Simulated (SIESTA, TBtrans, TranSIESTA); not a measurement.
# Transport through 7 atomic layers of GaAs(001), As-terminated, between Al(100) leads (relaxed at zero bias, lead layers held), part 2 of 4

Aim: how much does the transmission of 7 atomic layers of GaAs(001), As-terminated, between Al(100) leads (relaxed at zero bias, lead layers held) hang on the level of theory, and what does each level cost? The current runs along the third cell vector; the first and last atoms are layers of the leads.

SIESTA 5.4.2, TranSIESTA 5.4.2 and TBtrans 5.4.2; PBE, numerical atomic orbitals (DZP), PseudoDojo norm-conserving files converted to PSML; other levels are named step by step (the session's first sound run).

So far. Step 2 (Relaxing the channel): The path lists 10 of the run's 11 geometries; the energy of the last one is missing from the table. From the first geometry to the last the energy changes by -1.34 eV. Step 3 (One principal layer of the lead): SIESTA lists orbital radii in bohr. The longest on the lead's atoms, 7.97 bohr, is 4.22 Å, so two such orbitals overlap up to 8.43 Å; the nearest atoms of layers two apart are 10.30 Å apart.

### 4. The junction at zero bias

This step: PBE, numerical atomic orbitals (DZP), PseudoDojo norm-conserving files converted to PSML; open system by non-equilibrium Green functions (TranSIESTA 5.4.2).

System of this step: 7 atomic layers of GaAs(001), As-terminated, between Al(100) leads as built, then relaxed. The cell holds 33 atoms: 26 Al, 4 As and 3 Ga. Cell: a = 4.040 Å, b = 4.040 Å, c = 35.792 Å, α = 90.0°, β = 90.0°, γ = 90.0°. Regions: left electrode layer, 8 atoms (8 Al); scattering region, 17 atoms (10 Al, 4 As and 3 Ga); right electrode layer, 8 atoms (8 Al). The structure's axis is c.

Now the junction itself. A periodic cycle gives a start, then the density is found from Green functions with open boundaries, summed on a complex contour that starts below the deepest valence shell.

DEV.fdf reads:

```
SystemLabel DEV
NumberOfAtoms 33
NumberOfSpecies 3
%block ChemicalSpeciesLabel
  1 13 Al
  2 33 As
  3 31 Ga
%endblock ChemicalSpeciesLabel
LatticeConstant 1.0 Ang
%block LatticeVectors
  4.040000 0.000000 0.000000
  0.000000 4.040000 0.000000
  0.000000 0.000000 35.791878
%endblock LatticeVectors
AtomicCoordinatesFormat Ang
%block AtomicCoordinatesAndAtomicSpecies
  0.000000 0.000000 1.010000 1
  2.020000 2.020000 1.010000 1
  2.020000 0.000000 3.030000 1
  0.000000 2.020000 3.030000 1
  0.000000 0.000000 5.050000 1
  2.020000 2.020000 5.050000 1
  2.020000 0.000000 7.070000 1
  0.000000 2.020000 7.070000 1
  0.000000 -0.000000 8.904905 1
  2.020000 2.020000 8.992582 1
  2.020000 -0.000000 10.736831 1
  -0.000000 2.020000 10.918762 1
  0.000000 -0.000000 12.609167 2
  2.020000 -0.000000 14.113221 3
  2.020000 2.020000 15.499564 2
  0.000000 2.020000 16.885929 3
  0.000000 -0.000000 18.272116 2
  2.020000 0.000000 19.663518 3
  2.020000 2.020000 21.175690 2
  2.020000 -0.000000 23.060094 1
  0.000000 2.020000 22.871760 1
  -0.000000 0.000000 24.823379 1
  2.020000 2.020000 24.919179 1
  2.020000 0.000000 26.782074 1
  -0.000000 2.020000 26.794589 1
  0.000000 0.000000 28.721878 1
  2.020000 2.020000 28.721878 1
  2.020000 0.000000 30.741878 1
  0.000000 2.020000 30.741878 1
  0.000000 0.000000 32.761878 1
  2.020000 2.020000 32.761878 1
  2.020000 0.000000 34.781878 1
  0.000000 2.020000 34.781878 1
%endblock AtomicCoordinatesAndAtomicSpecies
XC.Functional GGA
XC.Authors PBE
PAO.BasisSize DZP
PAO.EnergyShift 0.01 Ry
PAO.SplitNorm 0.15
Mesh.Cutoff 250 Ry
ElectronicTemperature 300 K
Spin non-polarized
MaxSCFIterations 200
SCF.MustConverge true
SCF.DM.Tolerance 0.002
SCF.H.Tolerance 0.03 eV
TS.SCF.DM.Tolerance 0.0001
TS.SCF.H.Tolerance 2.205e-04 Ry
SCF.Mixer.Method Pulay
SCF.Mixer.Weight 0.05
SCF.Mixer.History 10
WriteMullikenPop 1
%block kgrid.MonkhorstPack
  6 0 0 0.0
  0 6 0 0.0
  0 0 2 0.0
%endblock kgrid.MonkhorstPack
%block TS.Elecs
  Left
  Right
%endblock TS.Elecs
%block TS.Elec.Left
  HS ELEC.TSHS
  DM-init bulk
  chemical-potential Left
  semi-inf-direction -A3
  electrode-position 1
  bulk true
  Eta 0.0001 eV
  Out-of-core true
  tbt.Out-of-core false
%endblock TS.Elec.Left
%block TS.Elec.Right
  HS ELEC.TSHS
  DM-init bulk
  chemical-potential Right
  semi-inf-direction +A3
  electrode-position end -1
  bulk true
  Eta 0.0001 eV
  Out-of-core true
  tbt.Out-of-core false
%endblock TS.Elec.Right
%block TS.ChemPots
  Left
  Right
%endblock TS.ChemPots
%block TS.ChemPot.Left
  mu V/2
  contour.eq
    begin
      C-Left
      T-Left
    end
%endblock TS.ChemPot.Left
%block TS.Contour.C-Left
  part circle
  from -60.0 eV + V/2 to -10 kT + V/2
  points 40
  method g-legendre
%endblock TS.Contour.C-Left
%block TS.Contour.T-Left
  part tail
  from prev to inf
  points 10
  method g-fermi
%endblock TS.Contour.T-Left
%block TS.ChemPot.Right
  mu -V/2
  contour.eq
    begin
      C-Right
      T-Right
    end
%endblock TS.ChemPot.Right
%block TS.Contour.C-Right
  part circle
  from -60.0 eV - V/2 to -10 kT - V/2
  points 40
  method g-legendre
%endblock TS.Contour.C-Right
%block TS.Contour.T-Right
  part tail
  from prev to inf
  points 10
  method g-fermi
%endblock TS.Contour.T-Right
TS.Elecs.Neglect.Principal true
TS.Contours.Eq.Pole 2.5 eV
%block TS.Contours.nEq
  neq
%endblock TS.Contours.nEq
%block TS.Contour.nEq.neq
  part line
  from -|V|/2 - 5 kT to |V|/2 + 5 kT
  delta 0.02 eV
  method mid-rule
%endblock TS.Contour.nEq.neq
Diag.ParallelOverK true
SaveElectrostaticPotential true
DM.UseSaveDM true
SolutionMethod transiesta
TS.Voltage 0 eV
TS.SCF.dQ.Converge false
TS.Contours.nEq.Eta 0.005 eV
```

The run is started by

```sh
OMP_NUM_THREADS=1 mpirun -n 4 siesta DEV.fdf > dzp.scf0.out
```

Log:

```text
[set-up: chosen lines alone; mixer, timer, moment and ruler lines and repeats of a warning are left out throughout]
                           *  WELCOME TO SIESTA  *
reinit: Reading from file DEV.fdf
reinit: System Label: DEV
Semicore shell(s) with 10 electrons included in the valence for As
Semicore shell(s) with 10 electrons included in the valence for Ga
# WARNING: This information might be incomplete!
siesta: System type = bulk
initatomlists: Number of atoms, orbitals, and projectors:     33   464   594
redata: Spin configuration                          = none
redata: Mesh Cutoff                                 =   250.0000 Ry
redata: Max. number of SCF Iter                     =      200
Total number of electrons:   177.000000
siesta: k-grid: Number of k-points = 46
Electrode: Left has very few k-points in the semi-infinite direction, at least 20 is recommended.
ts: Voltage                                         =    0.0000 Volts
ts: Electronic temperature                          =  300.000000 K
ts: Solution method                                 =    BTD
ts:           >> Electrodes <<
ts: >> Left
ts:   Semi-infinite direction for electrode         = negative wrt. E3
ts:   Chemical shift                                =    0.000000 eV
ts:   Electronic temperature                        =  300.000000 K
ts:   Bulk H, S in electrode region                 =    T
ts: >> Right
ts:   Semi-infinite direction for electrode         = positive wrt. E3
ts:   Chemical shift                                =    0.000000 eV
ts:   Electronic temperature                        =  300.000000 K
ts:   Bulk H, S in electrode region                 =    T
ts:            >> Residual contour <<
ts:    Number of poles                              =   16
ts:          >> Equilibrium contour <<
 Left principal cell is perfect!
 Right principal cell is perfect!
Attempting to read DM, EDM from TSDE file... Failed...
Attempting to read DM from file... Failed...
transiesta: Initialization run using siesta
InitMesh: MESH = 40 x 40 x 360 = 576000
InitMesh: Mesh cutoff (required, used) =   250.000   270.931 Ry
[...]
iscf     Eharris(eV)        E_KS(eV)     FreeEng(eV)     dDmax    Ef(eV) dHmax(eV)
   scf:    1   -19169.273942   -19361.702200   -19361.726292  1.763006 -4.436465 92.791919
   scf:    2   -16935.303862   -18706.795854   -18706.831347  0.651578 -6.063074322.287855
   scf:    3   -19422.171016   -19417.084108   -19417.105165  0.531687 -4.586419  6.880087
   scf:    4   -19400.892035   -19412.952795   -19412.974471  0.030897 -4.597384 19.143356
   scf:    5   -19417.757184   -19417.699944   -19417.721732  0.024163 -4.617636 10.515909
   scf:    6   -19418.460375   -19418.216701   -19418.238759  0.012876 -4.690304  3.959019
   scf:    7   -19418.355017   -19418.291403   -19418.313413  0.008986 -4.707272  2.664787
   scf:    8   -19418.545043   -19418.442670   -19418.464372  0.037967 -4.750475  0.826726
   scf:    9   -19418.257916   -19418.412201   -19418.434084  0.031362 -4.766012  4.528579
   scf:   10   -19418.556829   -19418.502816   -19418.524838  0.023954 -4.833363  1.910250
   scf:   11   -19418.412003   -19418.495490   -19418.517421  0.008450 -4.871709  1.998407
   scf:   12   -19418.518406   -19418.507963   -19418.529932  0.001458 -4.870656  1.480221
[... 55 further cycles ...]
ts-scf:   52   -19937.123987   -19936.795980   -19936.795980  0.017235 -4.888278  0.481719
ts-q:         D        E1        C1        E2        C2         dQ
ts-q:   127.285    21.608     1.902    21.608     2.179 -0.259E-01
ts-scf:   53   -19936.262268   -19936.537975   -19936.537975  0.003707 -4.888278  0.116770
ts-q:   127.278    21.608     1.903    21.608     2.178 -0.337E-01
ts-scf:   54   -19936.344516   -19936.443748   -19936.443748  0.006404 -4.888278  0.276398
ts-q:   127.282    21.608     1.909    21.608     2.177 -0.233E-01
ts-scf:   55   -19936.652666   -19936.545859   -19936.545859  0.002937 -4.888278  0.029621
ts-q:   127.284    21.608     1.911    21.608     2.178 -0.192E-01
ts-scf:   56   -19936.623738   -19936.583666   -19936.583666  0.001512 -4.888278  0.021539
ts-q:   127.285    21.608     1.911    21.608     2.178 -0.181E-01
ts-scf:   57   -19936.601360   -19936.592199   -19936.592199  0.000573 -4.888278  0.030978
ts-q:   127.285    21.608     1.911    21.608     2.178 -0.187E-01
ts-scf:   58   -19936.573824   -19936.583203   -19936.583203  0.000317 -4.888278  0.009076
ts-q:   127.285    21.608     1.910    21.608     2.178 -0.195E-01
ts-scf:   59   -19936.559419   -19936.571534   -19936.571534  0.000459 -4.888278  0.016593
ts-q:   127.286    21.608     1.910    21.608     2.177 -0.188E-01
ts-scf:   60   -19936.579492   -19936.575318   -19936.575318  0.001061 -4.888278  0.018735
ts-q:   127.286    21.608     1.909    21.608     2.177 -0.196E-01
ts-scf:   61   -19936.556352   -19936.566074   -19936.566074  0.000267 -4.888278  0.005189
ts-q:   127.287    21.608     1.909    21.608     2.177 -0.190E-01
ts-scf:   62   -19936.572375   -19936.569049   -19936.569049  0.000836 -4.888278  0.005814
ts-q:   127.287    21.608     1.909    21.608     2.177 -0.191E-01
ts-scf:   63   -19936.564062   -19936.566592   -19936.566592  0.000096 -4.888278  0.000607
SCF Convergence by DM+H criterion
max |DM_out - DM_in|         :     0.0000957667
max |H_out - H_in|      (eV) :     0.0006071741
     Q(TS) - Q(dev)          :    -0.0191239212
SCF cycle converged after 63 iterations
[...]
siesta: E_KS(eV) =           -19421.1429
[...]
Max    0.953567    constrained
[...]
Max    0.953567    constrained
[...]
transiesta: Charge distribution, target =    177.00000
Total charge                  [Q]  :    176.98088
Device                        [D]  :    127.28750
Left                          [E1] :    21.60762
Left                 / device [C1] :     1.90864
Right                         [E2] :    21.60762
Right                / device [C2] :     2.17712
Other                         [O]  :      2.39238
Excess charge                [dQ]  : -1.91239E-02
[...]
siesta: Final energy (eV):
siesta:  Band Struct. =   -3288.837857
siesta:       Kinetic =   14038.729117
siesta:       Hartree =   46653.561619
siesta:         Edftu =       0.000000
siesta:       Eso     =       0.000000
siesta:    Ext. field =       0.000000
siesta:         Exch. =   -4734.384618
siesta:         Corr. =    -334.761199
siesta:     Bulk bias =       0.000000
siesta:   Exch.-corr. =   -5069.145817
siesta:  Ion-electron = -107010.297802
siesta:       Ion-ion =   31966.010013
siesta:       Ekinion =       0.000000
siesta: D3 dispersion =       0.000000
siesta:         Total =  -19421.142869
ts:         E-dN  =       0.000000
ts:     Band Stru =   -2865.054355
ts:       Kinetic =   13683.748072
ts:      Ion-elec = -107170.740479
ts:         Total =  -19936.566592
siesta:         Fermi =      -4.888278
[...]
WARNING: BASIS_ENTHALPY and BASIS_HARRIS_ENTHALPY files are deprecated. They will be removed in future releases.
[...]
Job completed
Job completed
```

It took 12 min on 4 MPI ranks of Arm Neoverse V2, shared host; peak memory 1.7 GiB.

This step gave:

```yaml
orbitals: 464
excess_charge_of_the_open_region: -0.0191 e
```

The open region is not held to a fixed charge; it ends 0.019 electron under neutrality, which is small.

### 5. T(E) at 0 V

This step: PBE, numerical atomic orbitals (DZP), PseudoDojo norm-conserving files converted to PSML; open system by non-equilibrium Green functions (TBtrans 5.4.2).

With the Hamiltonian fixed, the transmission follows on an energy grid along the real axis; no further self-consistency is needed.

TBT.fdf reads:

```
TS.Voltage 0 eV
%block TBT.k
  12 0 0 0.0
  0 12 0 0.0
  0 0 1 0.0
%endblock TBT.k
%block TBT.Contour.line
  from -0.62 eV to 0.62 eV
  delta 0.04 eV
  method mid-rule
%endblock TBT.Contour.line
TBT.T.Bulk true
TBT.DOS.Gf true
TBT.T.Eig 0
TBT.Elecs.Eta 0.0001 eV
%include DEV.fdf
```

The run is started by

```sh
OMP_NUM_THREADS=1 mpirun -n 4 tbtrans TBT.fdf > dzp.tbt0.out
```

Log:

```text
[set-up: chosen lines alone; mixer, timer, moment and ruler lines and repeats of a warning are left out throughout]
                           *  WELCOME TO TBtrans  *
reinit: Reading from file TBT.fdf
reinit: System Label: DEV
tbt: Number of transport k-points = 74
tbt: Electronic temperature (reference)             =  300.0000 K
tbt: No applied bias
tbt:           >> Electrodes <<
tbt: >> Left
tbt:   Chemical shift                               =    0.000000 eV
tbt:   Electronic temperature                       =  300.000000 K
tbt:   Electrode self-energy imaginary Eta          =  0.1000E-03 eV
tbt: >> Right
tbt:   Chemical shift                               =    0.000000 eV
tbt:   Electronic temperature                       =  300.000000 K
tbt:   Electrode self-energy imaginary Eta          =  0.1000E-03 eV
ts:              >> TBtrans contour <<
 Left principal cell is perfect!
 Right principal cell is perfect!
Region (17): [A]-device
  [ 9 -- 25 ]
  [ 1 -- 8 ]
  [ 9 -- 14 ]
  [ 26 -- 33 ]
  [ 19 -- 25 ]
Region (3): [TRI] device region
tbt: [memory] sum of electrode and sparse: 23.785 MB
tbt: Estimated file size of DEV.TBT.nc: 4.095 MB
[...]
Currents (ensure entire Fermi function window):
Left -> Right, V [V] / I [A]:  0.00000     V /  0.00000     A
Left -> Right, V [V] / P [W]:  0.00000     V /  0.00000     W
```

The job ended after 73 s (4 MPI ranks; peak memory 0.26 GiB).

This step gave:

| Quantity | Value |
| --- | --- |
| transmission at the Fermi level | 0.1562 |
| open channels of the lead | 3.173 |
| conductance | 0.1619 G₀ |
| conductance per area | 7.69e13 S/m² |

One spin. The transmission by energy, zero at the Fermi level:

```tsv
energy (eV)	transmission
-0.600	0.0963
-0.560	0.0954
-0.520	0.0964
-0.480	0.108
-0.440	0.128
-0.400	0.143
-0.360	0.144
-0.320	0.153
-0.280	0.159
-0.240	0.168
-0.200	0.164
-0.160	0.161
-0.120	0.159
-0.080	0.162
-0.040	0.157
0.000	0.156
0.040	0.165
0.080	0.184
0.120	0.201
0.160	0.210
0.200	0.234
0.240	0.234
0.280	0.239
0.320	0.276
0.360	0.274
0.400	0.256
0.440	0.275
0.480	0.243
0.520	0.276
0.560	0.269
0.600	0.276
```

At the mean Fermi level; k in fractions of b1, b2. Transmission by k, the first 40 of 74 rows:

```tsv
k1	k2	weight	t
-0.4167	0	0.01389	0.0957
-0.3333	0	0.01389	0.4662
-0.25	0	0.01389	0.4412
-0.1667	0	0.01389	0.5609
-0.08333	0	0.01389	0.8201
0	0	0.006944	0.6038
0.5	0	0.006944	6.36e-6
-0.4167	0.08333	0.01389	0.02247
-0.3333	0.08333	0.01389	0.1629
-0.25	0.08333	0.01389	0.02088
-0.1667	0.08333	0.01389	0.06842
-0.08333	0.08333	0.01389	0.3383
0	0.08333	0.01389	0.9218
0.08333	0.08333	0.01389	0.3383
0.1667	0.08333	0.01389	0.06842
0.25	0.08333	0.01389	0.02088
0.3333	0.08333	0.01389	0.1629
0.4167	0.08333	0.01389	0.02247
0.5	0.08333	0.01389	0.002703
-0.4167	0.1667	0.01389	0.05968
-0.3333	0.1667	0.01389	0.08572
-0.25	0.1667	0.01389	0.1561
-0.1667	0.1667	0.01389	0.1162
-0.08333	0.1667	0.01389	0.0622
0	0.1667	0.01389	0.6435
0.08333	0.1667	0.01389	0.0622
0.1667	0.1667	0.01389	0.1162
0.25	0.1667	0.01389	0.1561
0.3333	0.1667	0.01389	0.08572
0.4167	0.1667	0.01389	0.05968
0.5	0.1667	0.01389	0.09883
-0.4167	0.25	0.01389	0.06227
-0.3333	0.25	0.01389	0.07816
-0.25	0.25	0.01389	0.1294
-0.1667	0.25	0.01389	0.1734
-0.08333	0.25	0.01389	0.02679
0	0.25	0.01389	0.5366
0.08333	0.25	0.01389	0.02679
0.1667	0.25	0.01389	0.1734
0.25	0.25	0.01389	0.1294
```

Mulliken DOS an atom, one spin over height of the atomic layer and energy from the Fermi level.

Ten even steps from '0' (0.034 states/eV) to '9' (0.238 states/eV), each cell a mean:
```
685521245876
685521145876
695521266986
685521376987
685411145765
785421255876
685521255876
775421266876
774410145776
785420144776
673310244887
673310134776
773310133776
674310134787
674310134786
674310134776
574310134775
674310134665
674310134676
664210124776
663200023675
773100013665
```
Columns: height of the atomic layer (Å) from 8.95 to 26.8 (not evenly spaced); rows upwards: energy from the Fermi level (eV) from -0.6 to 0.6.

One spin. Table of open channels of the lead by energy, zero at the Fermi level:

```tsv
energy (eV)	open channels of the lead
-0.600	3.06
-0.560	3.01
-0.520	3.01
-0.480	3.01
-0.440	3.01
-0.400	3.06
-0.360	3.12
-0.320	3.14
-0.280	3.14
-0.240	3.20
-0.200	3.26
-0.160	3.26
-0.120	3.26
-0.080	3.31
-0.040	3.31
0.000	3.17
0.040	3.23
0.080	3.23
0.120	3.17
0.160	3.13
0.200	3.13
0.240	3.13
0.280	3.19
0.320	3.35
0.360	3.35
0.400	3.35
0.440	3.30
0.480	3.33
0.520	3.55
0.560	3.55
0.600	3.66
```

One spin; device region. Density of states, device against energy, zero at the Fermi level; read off at these points:

```tsv
energy (eV)	density of states, device (states/eV)
-0.600	2.25
-0.560	2.15
-0.520	2.23
-0.480	2.37
-0.440	2.38
-0.400	2.31
-0.360	2.26
-0.320	2.22
-0.280	2.37
-0.240	2.48
-0.200	2.41
-0.160	2.53
-0.120	2.55
-0.080	2.41
-0.040	2.34
0.000	2.61
0.040	2.49
0.080	2.67
0.120	2.57
0.160	2.52
0.200	2.83
0.240	2.63
0.280	2.65
0.320	2.73
0.360	2.53
0.400	2.47
0.440	3.20
0.480	2.83
0.520	2.71
0.560	2.57
0.600	2.62
```

The conductance is 0.162 G0. By hand: With G0 = 2e²/h = 77.48 µS, G = 0.162 × 77.48 µS = 12.5 µS, a resistance of 79.7 kΩ a cell. Per area that is a resistance of 0.0130 Ω µm², or 12.4 fΩ m² once the contact resistance of the lead's 3.234 channels (thermal mean) is taken off.

### 6. The junction at zero bias, case periodic cell

This step: PBE, numerical atomic orbitals (DZP), PseudoDojo norm-conserving files converted to PSML; periodic run of the junction (SIESTA 5.4.2).

Changed here: periodic cell. A periodic run needs no contour and no self-energies in its cycle; at zero bias it agrees with the open one where the leads screen well.

Edit DEV.fdf of step 4 so:

```diff
@@ -60,6 +60,4 @@
 SCF.MustConverge true
-SCF.DM.Tolerance 0.002
-SCF.H.Tolerance 0.03 eV
-TS.SCF.DM.Tolerance 0.0001
-TS.SCF.H.Tolerance 2.205e-04 Ry
+SCF.DM.Tolerance 0.0001
+SCF.H.Tolerance 0.001 eV
 SCF.Mixer.Method Pulay
@@ -157,5 +155,3 @@
 DM.UseSaveDM true
-SolutionMethod transiesta
-TS.Voltage 0 eV
-TS.SCF.dQ.Converge false
-TS.Contours.nEq.Eta 0.005 eV
+SolutionMethod diagon
+TS.HS.Save true
```

The run is started by

```sh
OMP_NUM_THREADS=1 mpirun -n 4 siesta DEV.fdf > periodic.scf0.out
```

Log:

```text
[...]
initatomlists: Number of atoms, orbitals, and projectors:     33   464   594
siesta: k-grid: Number of k-points = 46
Attempting to read DM from file... Failed...
InitMesh: MESH = 40 x 40 x 360 = 576000
[...]
iscf     Eharris(eV)        E_KS(eV)     FreeEng(eV)     dDmax    Ef(eV) dHmax(eV)
[...]
scf:   20   -19418.523041   -19418.523032   -19418.545116  0.000424 -4.296409  0.003630
   scf:   21   -19418.523034   -19418.523033   -19418.545117  0.000101 -4.296367  0.002791
   scf:   22   -19418.523037   -19418.523035   -19418.545118  0.000096 -4.296296  0.001281
   scf:   23   -19418.523037   -19418.523036   -19418.545119  0.000066 -4.296231  0.000769
[...]
SCF Convergence by DM+H criterion
max |DM_out - DM_in|         :     0.0000663513
max |H_out - H_in|      (eV) :     0.0007689978
SCF cycle converged after 23 iterations
siesta:         Total =  -19418.523036
siesta:         Fermi =      -4.296231
Job completed
```

Run time: 2.9 min. Hardware: 4 MPI ranks; peak memory 1.7 GiB.

Counted from each run's Fermi level, the end layer's on-site energies lie 0.069 eV from those of the bulk electrode, a step that scatters a little.

(Continued in part 3 of 4.)

[Logs are printed without paths, hosts, clocks, repeated set-up lines and the standing remarks that a program may print on its own settings, such as how far it seeks lower states.]

[Hosts, paths, dates, database ids (printed as entryN), source tags and the programs' standing remarks are cut or masked in the printed files.]

[The hand estimate by Mott's formula is printed only where it lies within 25 % of the full integral.]
